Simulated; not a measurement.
# Quasiparticle gap of BeS (honeycomb bilayer), part 2 of 2

Wanted: the gap of BeS (honeycomb bilayer) with a many-body correction, and the time that it takes.

PBEsol, then G0W0 on it, plane waves, PAW. Known limits of the many-body steps: finite bands, screening cutoff and k mesh; no spin-orbit coupling in G0W0.

So far. Step 2 (The PBEsol band structure): Over mesh and path the gap is 3.624 eV, from k = (0.300, 0.300, 0.000) to k = (0.333, 0.333, 0.000). The least direct gap found is 3.668 eV, at k = (0.350, 0.300, 0.000). On the 6×6×1 mesh alone the same run gives 3.681 eV, so that mesh misses an edge of PBEsol: 3.681 − 3.624 = +0.057 eV. The program's warnings for this run: xc potential rough in thin density.

### 4. Spin-orbit coupling

This run has two-component orbitals with spin-orbit coupling.

This step: DFT, PBEsol with spin-orbit coupling, plane waves, PAW.

Contents of input.yaml:

```yaml
crystal:
  lattice:
    - [3.4246351979, 0.0, 0.0]
    - [-1.712317599, 2.9658210801, 0.0]
    - [0.0, 0.0, 30.2]
  atoms:
    - { symbol: Be, position: [0.3333333333, 0.6666666667, 0.4425510562] }
    - { symbol: S, position: [0.6666666667, 0.3333333333, 0.4420772014] }
    - { symbol: Be, position: [0.3333333333, 0.6666666667, 0.5574489438] }
    - { symbol: S, position: [0.0, 0.0, 0.5579227986] }
  periodic: [true, true, false]
kpoints:
  mp_grid: { grid: [6, 6, 1] }
  band_path:
    path:
      - [0.0, 0.0, 0.0]
      - [0.5, 0.0, 0.0]
      - [0.3333333333, 0.3333333333, 0.0]
      - [0.3, 0.3, 0.0]
      - [0.35, 0.3, 0.0]
    npoints: 1
hamiltonian:
  xc: pbesol
scf:
  occupations: { method: fixed }
  n_extra_bands: 10
magnetization:
  noncollinear: true
  spin_orbit: true
output:
  eigenvalues: true
  write_density: true
  write_potential: true
  elf: true
  volumetric_format: npy
```

On the command line:

```sh
dft run input.yaml --threads 4 --pin off --max-ram 17510MiB --backend cpu --events-out ev --progress --plain --runs-dir out
```

Numbers of over 12 decimals in the logs are rounded to 6 here.

The program printed:

```text
[...]
non-collinear run that drives no moment, with spin-orbit: no starting moment large enough to seed its density (crystal.atoms[].spin), no starting occupations that ask for one, no magnetisation constraint and no magnetic field, so the semilocal B_xc is pinned to zero
Crystal: 4 atoms, lattice volume = 306.737 Å³
Basis set: ecut = 420 eV, 6005 PW (Γ)
Bands: 26, of which v1, the nominal top of the filled ones, is band 16 counted from 1 (15 counted from 0)
Symmetry: 12 space group operations + 12 with time reversal
[...]
k-points: 7 of 36
Projection manifold: j_resolved (fully-relativistic pseudo-atomic orbitals)
[...]
SCF iter   1: F=—  HF=-1954.397765 eV  |F-HF|=—  |Δ(HF+E_count)|=         —  Δρ=2.25e-2  dr2=1.91e0  dr2_m=0.00e0 (ungated)  ethr=3.10e-3  |M|=0.00e0 ∫|m|=0.00e0 μB  |m|>n=0.0e0 m-floor=0.0e0 τ_xc=0.0e0  β_m=0.30  ⟨swp⟩=10.4  Hψ=625  notcnv=0  defer=38
[...]
SCF iter   8: F=-1953.760997 eV  HF=-1953.760997 eV  |F-HF|=6.31e-9  |Δ(HF+E_count)|=   1.23e-7  Δρ=2.59e-6  dr2=2.64e-8  dr2_m=0.00e0 (ungated)  ethr=6.25e-10  |M|=0.00e0 ∫|m|=0.00e0 μB  |m|>n=0.0e0 m-floor=0.0e0 τ_xc=0.0e0  ⟨swp⟩=33.0  Hψ=1254  notcnv=0
SCF 1 converged in 8 iterations: F = -1953.760997 eV  dr2 = 2.64e-8
[...]
SCF converged after 8 iterations
Magnetization: |M| = 0.0000 μB,  M = (+0.0000, +0.0000, +0.0000) μB
Absolute magnetization: 0.0000 μB (∫|m|)
  site 0: m = (+0.0000, +0.0000, +0.0000) μB, |m| = 0.0000 μB  (R = 0.82 Å)
  site 1: m = (+0.0000, +0.0000, +0.0000) μB, |m| = 0.0000 μB  (R = 0.82 Å)
  site 2: m = (+0.0000, +0.0000, +0.0000) μB, |m| = 0.0000 μB  (R = 0.82 Å)
  site 3: m = (+0.0000, +0.0000, +0.0000) μB, |m| = 0.0000 μB  (R = 0.82 Å)
Free energy (F): -1953.760997 eV
[...]
Internal energy: -1953.760997 eV  (E = F + TS)
E sigma→0 (E₀):  -1953.760997 eV
Fermi energy:    -6.536783 eV
[...]
--- Band table (eV; the first three rows and the last of 7) ---
  k-point 0: bands = [... 12 lower, -6.9984, -6.9984, -6.9972, -6.9972, -1.5295 (-1.5295°), -1.5295 (-1.5295°), -0.6108 (-0.6130°), -0.6108 (-0.6130°), ... 6 higher]
  k-point 1: bands = [... 12 lower, -7.5311, -7.5311, -7.4416, -7.4416, -1.0291 (-1.0292°), -1.0291 (-1.0292°), -0.5437 (-0.5437°), -0.5437 (-0.5437°), ... 6 higher]
  k-point 2: bands = [... 12 lower, -7.9585, -7.9585, -6.9674, -6.9674, -1.6118, -1.6118, -1.1074, -1.1074, ... 6 higher]
  k-point 6: bands = [... 12 lower, -6.5371, -6.5371, -6.5368, -6.5368, -2.8557, -2.8557, -1.0666, -1.0666, ... 6 higher]
  ° read free of the cell's end (the report's vacuum.weakly_bound_levels)
```

The job ended after 9 s (4 threads of Arm Neoverse V1, shared host; peak memory 1 GiB; 33 s of CPU time).

Numbers from this step:

```yaml
gap: 3.624 eV
valence_top_at: k = (0.300, 0.300, 0.000)
conduction_bottom_at: K
least_direct_gap: 3.668 eV
cell_height: 30.20 Å
thickness_between_outer_atoms: 3.499 Å
ionisation_potential_top_face: 6.480 eV
electron_affinity_top_face: 2.856 eV
```

Over mesh and listed points the gap is 3.624 eV, from k = (0.300, 0.300, 0.000) to k = (0.333, 0.333, 0.000). The least direct gap found is 3.668 eV, at k = (0.350, 0.300, 0.000). On the 6×6×1 mesh alone the same run gives 3.681 eV, so that mesh misses an edge of PBEsol+SOC: 3.681 − 3.624 = +0.057 eV. PBEsol+SOC against PBEsol: 3.624 − 3.624 = +0.000 eV, with the same mesh, set of files (read in its fully relativistic form for the spin-orbit run) and cutoff, and both edges at the same k points. The spin-orbit run sees mesh and listed points alone, so its gap is an upper bound: the coupling can move an edge off these points, and the change over the zone, its sign included where it is small, is not known. The program's warnings for this run: xc potential rough in thin density.

### 5. Side by side

Each gap is the least one over the points named; times are wall times on shared hosts, not benchmarks. A G0W0 time includes the run's own self-consistent start. Runs with listed points see these and the mesh alone, so an edge that moves elsewhere is missed. Rows marked * are further runs, not shown as steps, whose inputs differ from the G0W0 step on the same start in the columns given; solver thresholds can differ too.

```csv
level,mesh,"files, cutoff","bands summed, screening",points,gap (eV),valence top,conduction bottom,least direct gap (eV),time
PBEsol,6×6×1,"soft_2 PAW, 420 eV",-,mesh and path,3.624,"(0.300, 0.300, 0.000)","(0.333, 0.333, 0.000)",3.668,1.7 s
PBEsol+SOC,6×6×1,"soft_2 PAW, 420 eV",-,mesh and listed points,3.624,"(0.300, 0.300, 0.000)","(0.333, 0.333, 0.000)",3.668,9 s
G0W0@PBEsol*,6×6×1,"soft_2 PAW, 420 eV","190, 41 eV",6 of 7 irreducible mesh points,5.705,"(0.333, 0.333, 0.000)","(0.333, 0.333, 0.000)",5.705,22 s
G0W0@PBEsol,6×6×1,"soft_2 PAW, 420 eV","460, 75 eV",6 of 7 irreducible mesh points,5.806,"(0.333, 0.333, 0.000)","(0.333, 0.333, 0.000)",5.806,94 s
```

### 6. Outcome

```json
{
 "PBEsol gap over mesh and path": "3.624 eV, from k = (0.300, 0.300, 0.000) to k = (0.333, 0.333, 0.000)",
 "G0W0@PBEsol gap over 6 of 7 irreducible mesh points": "5.806 eV, direct, at k = (0.333, 0.333, 0.000)",
 "PBEsol+SOC gap over mesh and listed points": "3.624 eV",
 "GW settings": "6×6×1 mesh, 452 empty bands, screening to 75 eV",
 "known limits": "finite bands, screening cutoff and k mesh; no spin-orbit coupling in G0W0"
}
```

What this shows: Over 6 of 7 irreducible mesh points the G0W0 gap is 5.806 eV, direct, at k = (0.333, 0.333, 0.000). The PBEsol gap of this run on the mesh is 3.681 eV. The two states that bound the G0W0 gap lie that far apart at the start, so the correction of the gap is 5.806 − 3.681 = +2.125 eV. The valence state moves by −7.740 − (−6.537) = −1.203 eV and the conduction state by −1.933 − (−2.856) = +0.923 eV, on the run's own scale; with 190 bands the edge states move by −0.963 and +1.061 eV, so the split between the edges depends on the bands and cutoff. Over mesh and path, PBEsol puts the valence top at k = (0.300, 0.300, 0.000), where no G0W0 correction was computed. The G0W0 gap over the whole zone is therefore not known from this run; at its settings it can only be equal to or under the 5.806 eV found, and no correction is carried over from another point. For the start itself the gap is 3.624 eV over mesh and path and 3.681 eV on the mesh of the G0W0 run. From 190 bands and 41 eV to 460 bands and 75 eV the gap moves by 5.806 − 5.705 = +0.101 eV; bands and screening cutoff rise together, so their parts are not told apart. Two runs can't test a law of convergence, so the limit is not known. PBEsol+SOC against PBEsol: 3.624 − 3.624 = +0.000 eV, with the same mesh, set of files (read in its fully relativistic form for the spin-orbit run) and cutoff, and both edges at the same k points. The spin-orbit run sees mesh and listed points alone, so its gap is an upper bound: the coupling can move an edge off these points, and the change over the zone, its sign included where it is small, is not known. What spin-orbit coupling does to the G0W0 levels was not computed, so no sum with the G0W0 gap is formed. The G0W0 runs are scalar-relativistic. No pair of G0W0 runs that differ in the mesh alone is shown (6×6×1 is a supercell whose nearest images lie 21 Å apart), so the error from the mesh is not known here. G0W0 is shown with one set of atomic data (soft_2 PAW), so the error from the files is not known here.

[Paths, hosts, dates, memory and timing lines, banners, echoed tables and standing remarks are left out of the program output.]

[Logs are printed without paths, hosts, clocks, repeated set-up lines and the standing remarks that a program may print on its own settings, such as how far it seeks lower states.]

[Runs of the session that timed out or met a known fault of the program may be left out.]

[Cells called generated may have been cut or substituted from an entry of the Crystallography Open Database or the Materials Project.]

[Hosts, paths, dates, database ids (printed as entryN), source tags and the programs' standing remarks are cut or masked in the printed files.]
